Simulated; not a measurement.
# Simulated STM of Pb(310)

What would an STM show on Pb(310) at several biases?

Program: an electronic-structure code. Level of theory: plane-wave DFT, LDA, built-in PAW, in the first sound run; inputs show where later runs differ. Results are calculated unless marked as measured.

## Step 1: The starting structure

The cell holds 12 atoms: 12 Pb. Its edges and angles: a = 4.950 Å, b = 7.827 Å, c = 25.609 Å, α = 90.0°, β = 90.0°, γ = 90.0°. Vacuum lies along c.

## Step 2: Relaxation

The structure is relaxed first, because levels and dipoles at a surface follow the positions of the outer atoms.

input.yaml

```yaml
crystal:
  lattice:
    - [4.95, 0.0, 0.0]
    - [0.0, 7.82663721, 0.0]
    - [0.0, 0.0, 25.6093009298]
  atoms:
    - { symbol: Pb, position: [0.5, 0.9, 0.331910661] }
    - { symbol: Pb, position: [0.0, 0.2, 0.362472359] }
    - { symbol: Pb, position: [0.5, 0.5, 0.393034057] }
    - { symbol: Pb, position: [0.0, 0.8, 0.423595755] }
    - { symbol: Pb, position: [0.5, 0.1, 0.454157453] }
    - { symbol: Pb, position: [0.0, 0.4, 0.484719151] }
    - { symbol: Pb, position: [0.5, 0.7, 0.515280849] }
    - { symbol: Pb, position: [0.0, 0.0, 0.545842547] }
    - { symbol: Pb, position: [0.5, 0.3, 0.576404245] }
    - { symbol: Pb, position: [0.0, 0.6, 0.606965943] }
    - { symbol: Pb, position: [0.5, 0.9, 0.637527641] }
    - { symbol: Pb, position: [0.0, 0.2, 0.668089339] }
kpoints:
  mp_grid: { grid: [6, 4, 1] }
hamiltonian:
  xc: lda
scf:
  occupations: { method: fermi_dirac, width: 0.1 }
  convergence: { dr2_threshold: 1.0e-08 }
efield:
  axis: 3
  dipole_correction: true
  ramp_position: 0.97
  ramp_width: 0.06
relax:
  f_tol: 0.015
  max_steps: 90
  constraints: [{ sites: [0, 1, 2, 3] }]
output:
  write_potential: true
  write_density: true
  volumetric_format: npy
```

The run is started by

```console
> dft run input.yaml --threads 4 --pin off --max-ram 6144MiB --backend cpu --events-out ev --progress --plain --runs-dir out
```

Numbers of over 12 decimals in the logs are rounded to 6 here.

Output:

```text
Engine: dft, x86_64-unknown-linux-gnu
Pseudopotentials: kind: paw
Pseudopotential: Pb, paw, valence charge 14, recommended cutoff 420 eV (normal), Pb.paw
Functional definition: SPW92
  exchange = slater_x
  correlation = pw_c
Crystal: 12 atoms, lattice volume = 992.152 Å³
Basis set: ecut = 420 eV, 19359 PW (Γ)
Bands: 101, of which v1, the nominal top of the filled ones, is band 84 counted from 1 (83 counted from 0)
Symmetry: 2 space group operations
k-points: 12 of 24 (time reversal used)
Non-local potential: Pb, projectors of the file, l = 0: 2, l = 1: 2, l = 2: 2, l = 3: 2
PAW form: soft (Blöchl's): semilocal exchange-correlation on the pseudo side does not see the compensation charge
PAW frozen core: Pb, regenerated for the run's functional, and the local potential with it (the file was generated under x = pbe(κ = 0.804, μ = 0.219515), c = pbe(β = 0.066725))
PAW one-centre angular grid: Pb, 590 points (default); XC on 64 Gauss nodes
Initial density: superposition of atomic densities (neutral atoms: chi_scale 0, normalization atom), corrected by the library's trained network
Initial wavefunctions: pseudopotential atomic-orbital guess
Functional: x = slater, c = lda
SCF iter   1: F=—  HF=-139225.238689 eV  |F-HF|=—  |Δ(HF+E_count)|=         —  Δρ=3.00e-3  dr2=5.72e-2  ethr=1.77e-3  p=0.000 e·Å  D=8.69e-14 V/Å  ΔV_dip=-0.00 eV  dr2_dipole=1.54e-7  V_vac-E_F(+/−)=3.93/3.93 eV  ⟨swp⟩=8.1  Hψ=5002  notcnv=0  defer=6
efield: sawtooth ramp at fractional position 0.9700 (set: `efield.ramp_position`, or a place that a band, a saddle search or an elastic batch's reference lends), width 0.0600; the density the first Hamiltonian is built on has a dipole p = 0.000 e·Å; the dipole correction subtracts the counter field D = 8.69e-14 V/Å, which shifts the + side's vacuum level by -0.00 eV against the − side's; the planar-averaged density in the ramp window peaks in size at 5.7e-6 e/Å³
preconditioner: auto → LDOS  [metal: Δε(μ)=0.037 eV  Ē_g=15.416 eV  σ=0.100 eV  W_gap=0.09  n_scr=138 (ndim 8)  ℏωp=15.3 eV  f_vac=0.564  D(μ)=9.06/eV (n_scr^D=30)  β→1.0]
SCF iter   2: F=—  HF=-139225.234583 eV  |F-HF|=—  |Δ(HF+E_count)|=   4.11e-3  Δρ=1.32e-3  dr2=1.43e-2  ethr=3.41e-5  p=-0.000 e·Å  D=-4.29e-7 V/Å  ΔV_dip=0.00 eV  dr2_dipole=7.25e-8  V_vac-E_F(+/−)=3.98/3.98 eV  ⟨swp⟩=2.0  Hψ=2601  notcnv=0  defer=11
SCF iter   3: F=—  HF=-139225.228382 eV  |F-HF|=—  |Δ(HF+E_count)|=   6.20e-3  Δρ=2.98e-4  dr2=7.30e-4  ethr=8.49e-6  p=-0.000 e·Å  D=-1.07e-6 V/Å  ΔV_dip=0.00 eV  dr2_dipole=1.14e-9  V_vac-E_F(+/−)=3.98/3.98 eV  ⟨swp⟩=2.1  Hψ=2216  notcnv=0  defer=11
SCF iter   4: F=—  HF=-139225.228290 eV  |F-HF|=—  |Δ(HF+E_count)|=   9.18e-5  Δρ=4.87e-5  dr2=3.74e-5  ethr=4.34e-7  p=0.000 e·Å  D=1.04e-6 V/Å  ΔV_dip=-0.00 eV  dr2_dipole=7.14e-11  V_vac-E_F(+/−)=3.98/3.98 eV  ⟨swp⟩=2.0  Hψ=2225  notcnv=0  defer=11
SCF iter   5: F=—  HF=-139225.228300 eV  |F-HF|=—  |Δ(HF+E_count)|=   1.02e-5  Δρ=2.05e-5  dr2=5.89e-6  ethr=2.22e-8  p=0.000 e·Å  D=4.30e-7 V/Å  ΔV_dip=-0.00 eV  dr2_dipole=4.10e-11  V_vac-E_F(+/−)=3.98/3.98 eV  ⟨swp⟩=2.0  Hψ=2247  notcnv=0  defer=11
SCF iter   6: F=—  HF=-139225.228460 eV  |F-HF|=—  |Δ(HF+E_count)|=   1.60e-4  Δρ=3.91e-6  dr2=3.20e-7  ethr=3.51e-9  p=0.000 e·Å  D=4.01e-7 V/Å  ΔV_dip=-0.00 eV  dr2_dipole=3.71e-11  V_vac-E_F(+/−)=3.98/3.98 eV  ⟨swp⟩=2.0  Hψ=2219  notcnv=0  defer=11
SCF iter   7: F=—  HF=-139225.228460 eV  |F-HF|=—  |Δ(HF+E_count)|=   5.70e-8  Δρ=8.91e-7  dr2=1.21e-8  ethr=1.90e-10  p=0.000 e·Å  D=1.54e-7 V/Å  ΔV_dip=-0.00 eV  dr2_dipole=1.37e-13  V_vac-E_F(+/−)=3.98/3.98 eV  ⟨swp⟩=3.0  Hψ=2512  notcnv=0  defer=11
SCF iter   8: F=-139225.228460 eV  HF=-139225.228460 eV  |F-HF|=3.20e-10  |Δ(HF+E_count)|=  6.98e-10  Δρ=3.52e-7  dr2=1.97e-9  ethr=5.95e-12  p=0.000 e·Å  D=7.76e-8 V/Å  ΔV_dip=-0.00 eV  dr2_dipole=2.48e-13  V_vac-E_F(+/−)=3.98/3.98 eV  ⟨swp⟩=9.7  Hψ=8412  notcnv=0
SCF 1 converged in 8 iterations: F = -139225.228460 eV  dr2 = 1.97e-9
  greatest PAW one-centre occupation: 0.979 electrons in one spin orbital (limit 2), on the Pb atom at site 0 (counted from 0), in its partial waves of l = 2
relax step   1: F+E_penalty+E_count = -139225.22846016 eV  Δ(F+E_penalty+E_count) = +0.000e0 eV  max|allowed force component| = 8.242e-1 eV/Å  Δτ_max = 0.0000 Å  (8 SCF iters, accepted)
Initial density: handed on by an earlier stage of this run
Initial wavefunctions: those handed on with the density
iter 1 solved again at ethr=7.30e-6 eV; its pass at ethr=3.10e-3 eV (dr2=1.23e-2 eV) is discarded
SCF iter   1: F=—  HF=-139225.423755 eV  |F-HF|=—  |Δ(HF+E_count)|=         —  Δρ=9.78e-4  dr2=1.33e-2  ethr=7.30e-6  p=0.000 e·Å  D=5.64e-8 V/Å  ΔV_dip=-0.00 eV  dr2_dipole=5.39e-4  V_vac-E_F(+/−)=4.00/4.00 eV  ⟨swp⟩=2.2  Hψ=5456  notcnv=0  defer=8
efield: sawtooth ramp at fractional position 0.9700 (set: `efield.ramp_position`, or a place that a band, a saddle search or an elastic batch's reference lends), width 0.0600; the density the first Hamiltonian is built on has a dipole p = 0.000 e·Å; the dipole correction subtracts the counter field D = 5.64e-8 V/Å, which shifts the + side's vacuum level by -0.00 eV against the − side's; the planar-averaged density in the ramp window peaks in size at 2.6e-7 e/Å³
preconditioner: auto → LDOS  [metal: Δε(μ)=0.014 eV  Ē_g=15.495 eV  σ=0.100 eV  W_gap=0.03  n_scr=138 (ndim 8)  ℏωp=15.3 eV  f_vac=0.570  D(μ)=8.94/eV (n_scr^D=30)  β→1.0]
SCF iter   2: F=—  HF=-139225.421839 eV  |F-HF|=—  |Δ(HF+E_count)|=   1.92e-3  Δρ=4.00e-4  dr2=3.59e-3  ethr=7.30e-6  p=-0.007 e·Å  D=-1.26e-3 V/Å  ΔV_dip=0.03 eV  dr2_dipole=6.74e-4  V_vac-E_F(+/−)=4.03/4.00 eV  ⟨swp⟩=2.1  Hψ=2220  notcnv=0  defer=8
SCF iter   3: F=—  HF=-139225.421291 eV  |F-HF|=—  |Δ(HF+E_count)|=   5.48e-4  Δρ=1.91e-4  dr2=4.70e-4  ethr=2.13e-6  p=-0.007 e·Å  D=-1.22e-3 V/Å  ΔV_dip=0.03 eV  dr2_dipole=1.50e-5  V_vac-E_F(+/−)=4.03/4.00 eV  ⟨swp⟩=2.0  Hψ=2217  notcnv=0  defer=8
SCF iter   4: F=—  HF=-139225.421184 eV  |F-HF|=—  |Δ(HF+E_count)|=   1.07e-4  Δρ=3.48e-5  dr2=2.32e-5  ethr=2.80e-7  p=-0.007 e·Å  D=-1.37e-3 V/Å  ΔV_dip=0.03 eV  dr2_dipole=1.85e-7  V_vac-E_F(+/−)=4.03/4.00 eV  ⟨swp⟩=2.0  Hψ=2225  notcnv=0  defer=8
SCF iter   5: F=—  HF=-139225.421176 eV  |F-HF|=—  |Δ(HF+E_count)|=   8.18e-6  Δρ=1.42e-5  dr2=2.41e-6  ethr=1.38e-8  p=-0.008 e·Å  D=-1.40e-3 V/Å  ΔV_dip=0.04 eV  dr2_dipole=1.63e-9  V_vac-E_F(+/−)=4.03/4.00 eV  ⟨swp⟩=2.0  Hψ=2234  notcnv=0  defer=8
[...]
SCF iter   7: F=—  HF=-139225.526712 eV  |F-HF|=—  |Δ(HF+E_count)|=   4.71e-8  Δρ=1.14e-6  dr2=2.17e-8  ethr=1.12e-10  p=-0.012 e·Å  D=-2.25e-3 V/Å  ΔV_dip=0.06 eV  dr2_dipole=6.18e-10  V_vac-E_F(+/−)=4.06/4.01 eV  ⟨swp⟩=2.8  Hψ=2501  notcnv=0  defer=8
SCF iter   8: F=-139225.526712 eV  HF=-139225.526712 eV  |F-HF|=2.01e-9  |Δ(HF+E_count)|=   1.69e-9  Δρ=2.89e-7  dr2=1.35e-9  ethr=5.95e-12  p=-0.012 e·Å  D=-2.25e-3 V/Å  ΔV_dip=0.06 eV  dr2_dipole=6.77e-12  V_vac-E_F(+/−)=4.06/4.01 eV  ⟨swp⟩=9.5  Hψ=8342  notcnv=0
SCF 3 converged in 8 iterations: F = -139225.526712 eV  dr2 = 1.35e-9
relax step   3: F+E_penalty+E_count = -139225.52671227 eV  Δ(F+E_penalty+E_count) = -1.054e-1 eV  max|allowed force component| = 1.284e-1 eV/Å  Δτ_max = 0.1948 Å  (8 SCF iters, accepted)
[...]
relax step   4: F+E_penalty+E_count = -139225.56895537 eV  Δ(F+E_penalty+E_count) = -4.224e-2 eV  max|allowed force component| = 4.944e-2 eV/Å  Δτ_max = 0.1950 Å  (8 SCF iters, accepted)
[...]
relax step   5: F+E_penalty+E_count = -139225.57156475 eV  Δ(F+E_penalty+E_count) = -2.609e-3 eV  max|allowed force component| = 1.744e-2 eV/Å  Δτ_max = 0.0249 Å  (6 SCF iters, accepted)
SCF iter   1: F=—  HF=-139225.571915 eV  |F-HF|=—  |Δ(HF+E_count)|=         —  Δρ=1.35e-4  dr2=2.40e-4  ethr=2.93e-6  p=-0.010 e·Å  D=-1.80e-3 V/Å  ΔV_dip=0.05 eV  dr2_dipole=1.67e-5  V_vac-E_F(+/−)=4.04/4.00 eV  ⟨swp⟩=3.9  Hψ=3178  notcnv=0  defer=11
efield: sawtooth ramp at fractional position 0.9700 (set: `efield.ramp_position`, or a place that a band, a saddle search or an elastic batch's reference lends), width 0.0600; the density the first Hamiltonian is built on has a dipole p = -0.010 e·Å; the dipole correction subtracts the counter field D = -1.80e-3 V/Å, which shifts the + side's vacuum level by +0.05 eV against the − side's; the planar-averaged density in the ramp window peaks in size at 1.7e-7 e/Å³
preconditioner: auto → LDOS  [metal: Δε(μ)=0.052 eV  Ē_g=15.601 eV  σ=0.100 eV  W_gap=0.13  n_scr=138 (ndim 8)  ℏωp=15.3 eV  f_vac=0.582  D(μ)=8.03/eV (n_scr^D=22)  β→1.0]
SCF iter   2: F=—  HF=-139225.571878 eV  |F-HF|=—  |Δ(HF+E_count)|=   3.70e-5  Δρ=8.44e-5  dr2=8.73e-5  ethr=1.43e-7  p=-0.010 e·Å  D=-1.77e-3 V/Å  ΔV_dip=0.05 eV  dr2_dipole=7.91e-10  V_vac-E_F(+/−)=4.04/4.00 eV  ⟨swp⟩=2.0  Hψ=2424  notcnv=0  defer=11
SCF iter   3: F=—  HF=-139225.571854 eV  |F-HF|=—  |Δ(HF+E_count)|=   2.40e-5  Δρ=2.20e-5  dr2=5.77e-6  ethr=5.20e-8  p=-0.010 e·Å  D=-1.77e-3 V/Å  ΔV_dip=0.05 eV  dr2_dipole=2.98e-8  V_vac-E_F(+/−)=4.04/4.00 eV  ⟨swp⟩=2.0  Hψ=2217  notcnv=0  defer=11
SCF iter   4: F=—  HF=-139225.572019 eV  |F-HF|=—  |Δ(HF+E_count)|=   1.64e-4  Δρ=4.10e-6  dr2=2.84e-7  ethr=3.43e-9  p=-0.010 e·Å  D=-1.78e-3 V/Å  ΔV_dip=0.05 eV  dr2_dipole=1.33e-8  V_vac-E_F(+/−)=4.04/4.00 eV  ⟨swp⟩=2.0  Hψ=2252  notcnv=0  defer=11
SCF iter   5: F=—  HF=-139225.572019 eV  |F-HF|=—  |Δ(HF+E_count)|=   1.22e-7  Δρ=1.33e-6  dr2=2.76e-8  ethr=1.69e-10  p=-0.010 e·Å  D=-1.78e-3 V/Å  ΔV_dip=0.05 eV  dr2_dipole=6.86e-10  V_vac-E_F(+/−)=4.04/4.00 eV  ⟨swp⟩=2.2  Hψ=2230  notcnv=0  defer=11
SCF iter   6: F=-139225.572019 eV  HF=-139225.572019 eV  |F-HF|=8.73e-11  |Δ(HF+E_count)|=  8.15e-10  Δρ=3.73e-7  dr2=2.26e-9  ethr=5.95e-12  p=-0.010 e·Å  D=-1.78e-3 V/Å  ΔV_dip=0.05 eV  dr2_dipole=9.54e-11  V_vac-E_F(+/−)=4.04/4.00 eV  ⟨swp⟩=9.4  Hψ=8965  notcnv=0
SCF 6 converged in 6 iterations: F = -139225.572019 eV  dr2 = 2.26e-9
relax step   6: F+E_penalty+E_count = -139225.57201870 eV  Δ(F+E_penalty+E_count) = -4.540e-4 eV  max|allowed force component| = 6.475e-3 eV/Å  Δτ_max = 0.0200 Å  (6 SCF iters, accepted)
NSCF: frozen V_eff on 12 k-points
the band table was solved once a step of the walk had ended and its energy, with any forces and stress, was formed, with the checks that follow a solve (5703 applications of the Hamiltonian). They found nothing against the state; the energy, forces and stress were not computed again (output.eigenvalues in the input reference)
WARN: The output density's exchange-correlation potential varies sharply where the density is thin. Do not read a vacuum level from v_tot or v_xc, or from such a field of the output density. On a cell that repeats whose density bears no net charge and no dipole along the vacuum's axis use v_es (v_loc + v_h of the components); under efield.dipole_correction with no amplitude use v_es + v_field, which holds any externa [...]
SCF converged after 6 iterations
Free energy (F): -139225.572019 eV
Harris-Foulkes:  -139225.572019 eV  (|F-HF|=8.73e-11)
Internal energy: -139225.313574 eV  (E = F + TS)
E sigma→0 (E₀):  -139225.442796 eV
Entropy (-TS):   -0.258445 eV (-21.537 meV/atom)
Fermi energy:    1.349301 eV
Dipole field:    D = -0.001774 V/Å  (p = -0.009725 e·Å, saw-weighted, corrected)
Work function:   Φ+ = 4.0447 eV   Φ− = 3.9993 eV
Levels:          The Fermi level and band energies are counted from a zero that moves with the ramp; work functions are not
--- Per-component energies (eV) ---
  E_band       = -2044.928914
  E_kinetic    = 3474.990483
  E_local      = -131951.992232  (includes V_loc(G=0)·N_el)
  E_nonlocal   = 4243.506226
  E_hartree    = 63914.327631
  E_xc         = -2628.056372
  E_vxc        = -1600.196736  (∫ρ·V_xc dr)
  E_paw        = -121230.502170  (= ΣΔE_a)
  E_vpaw       = -4039.838118  (= ΣTr[D̂ρ^β])
  E_aug_tail   = 0.000560  (compensation charges beyond the density's cutoff)
  E_efield     = 0.000009  (sawtooth field / dipole correction)
  E_vefield    = -0.054952  (∫n·V_field dr)
  E_ewald      = 44953.344855
  E_core_change = -0.932563  (= ΣΔE_core)
  E_smearing   = -0.258445  (= −TS)
  E_closure    = 0.000000  (closes the sum)
  Σ components = -139225.572019   (vs F -139225.572019, Δ=0.00e0)
--- Forces (eV/Å), atoms counted from 1 ---
  atom   1  Pb     0.00000000    -0.00397738     0.66758870
  atom   2  Pb     0.00000000    -0.29107414    -0.09396331
  atom   3  Pb     0.00000000     0.19869035    -0.00964304
  atom   4  Pb     0.00000000     0.09924894    -0.55975713
  atom   5  Pb     0.00000000    -0.00192988    -0.00005956
  atom   6  Pb     0.00000000    -0.00267949    -0.00108231
  atom   7  Pb     0.00000000     0.00494432    -0.00525532
  atom   8  Pb     0.00000000     0.00382451    -0.00322594
  atom   9  Pb     0.00000000     0.00003748     0.00133002
  atom  10  Pb     0.00000000    -0.00647468     0.00424105
  atom  11  Pb     0.00000000     0.00065542     0.00612099
  atom  12  Pb     0.00000000    -0.00125642    -0.00600352
  max |Σ_I F_I| component: 2.91e-4 eV/Å
--- Band table (eV; the first three rows and the last of 12) ---
  k-point 0: bands = [... 80 lower, 0.9370, 0.9731, 1.0407, 1.1244, 1.2445, 1.6745, 1.7766, 2.2174, ... 13 higher]
  k-point 1: bands = [... 80 lower, 0.3172, 0.6958, 1.1173, 1.2530, 1.5229, 1.6166, 1.9143, 2.1672, ... 13 higher]
  k-point 2: bands = [... 80 lower, 0.3274, 0.5216, 0.9965, 1.0428, 1.4194, 1.7858, 2.1319, 2.4429, ... 13 higher]
  k-point 11: bands = [... 80 lower, 0.2990, 0.3201, 0.4365, 0.5402, 0.6028, 0.6416, 1.8829, 1.8846, ... 13 higher]
--- Relaxed structure (6 steps of the walk, 6 accepted, 0 SCFs on fresh bases) ---
  F+E_penalty+E_count = -139225.57201870 eV   max|allowed force component| = 6.475e-3 eV/Å
  atoms:
    - { symbol: Pb, position: [0.5, 0.9, 0.331910661] }
    - { symbol: Pb, position: [0.0, 0.200000, 0.362472359] }
    - { symbol: Pb, position: [0.5, 0.5, 0.393034057] }
    - { symbol: Pb, position: [0.0, 0.800000, 0.423596] }
    - { symbol: Pb, position: [0.5, 0.098489, 0.444737] }
    - { symbol: Pb, position: [0.0, 0.399110, 0.475515] }
    - { symbol: Pb, position: [0.5, 0.693381, 0.513702] }
    - { symbol: Pb, position: [0.0, -0.0056958, 0.537501] }
    - { symbol: Pb, position: [0.5, 0.297387, 0.567000] }
    - { symbol: Pb, position: [0.0, 0.594932, 0.595214] }
    - { symbol: Pb, position: [0.5, 0.915501, 0.623216] }
    - { symbol: Pb, position: [0.0, 0.203868, 0.645661] }
```

It took 2 min on 4 threads of Intel Xeon Platinum 8488C (Sapphire Rapids), shared host; peak memory 2.3 GiB; 7.7 min of CPU time.

Relaxation path:

| step | energy less that of the first step (eV) | largest force component (eV/Å) |
| --- | --- | --- |
| 1 | 0.0000 | 0.8242 |
| 2 | -0.1929 | 0.4454 |
| 3 | -0.2983 | 0.1284 |
| 4 | -0.3405 | 0.0494 |
| 5 | -0.3431 | 0.0174 |
| 6 | -0.3436 | 0.0065 |

The run keeps the 2 symmetry operations that it works with, so distortions that break them were not tested.

The atoms that moved most (Å):

| atom | dx | dy | dz | length |
| --- | --- | --- | --- | --- |
| Pb12 | 0.000 | 0.030 | -0.574 | 0.575 |
| Pb11 | 0.000 | 0.121 | -0.367 | 0.386 |
| Pb10 | 0.000 | -0.040 | -0.301 | 0.304 |
| Pb9 | 0.000 | -0.020 | -0.241 | 0.242 |
| Pb5 | 0.000 | -0.012 | -0.241 | 0.242 |
| Pb6 | 0.000 | -0.007 | -0.236 | 0.236 |
| Pb8 | 0.000 | -0.045 | -0.214 | 0.218 |
| Pb7 | 0.000 | -0.052 | -0.040 | 0.066 |

Numbers from this step:

| Item | Value |
| --- | --- |
| energy at zero smearing | -139225.4428 eV |
| work function, upper face | 4.045 eV |
| work function, lower face | 3.999 eV |
| dipole along the normal | -0.009725 e·Å |
| step between the vacuum levels | 0.04542 eV |

The relaxation took 6 steps and lowered the energy by 0.34 eV; the largest force on the free atoms ends at 0.0065 eV/Å.

The work function of the upper face is 4.04 eV.

(Part 1 of 4 ends here.)

[Logs are printed without paths, hosts, clocks, repeated set-up lines and the standing remarks that a program may print on its own settings, such as how far it seeks lower states.]

[Hosts, paths, dates, database ids (printed as entryN), source tags and the programs' standing remarks are cut or masked in the printed files.]
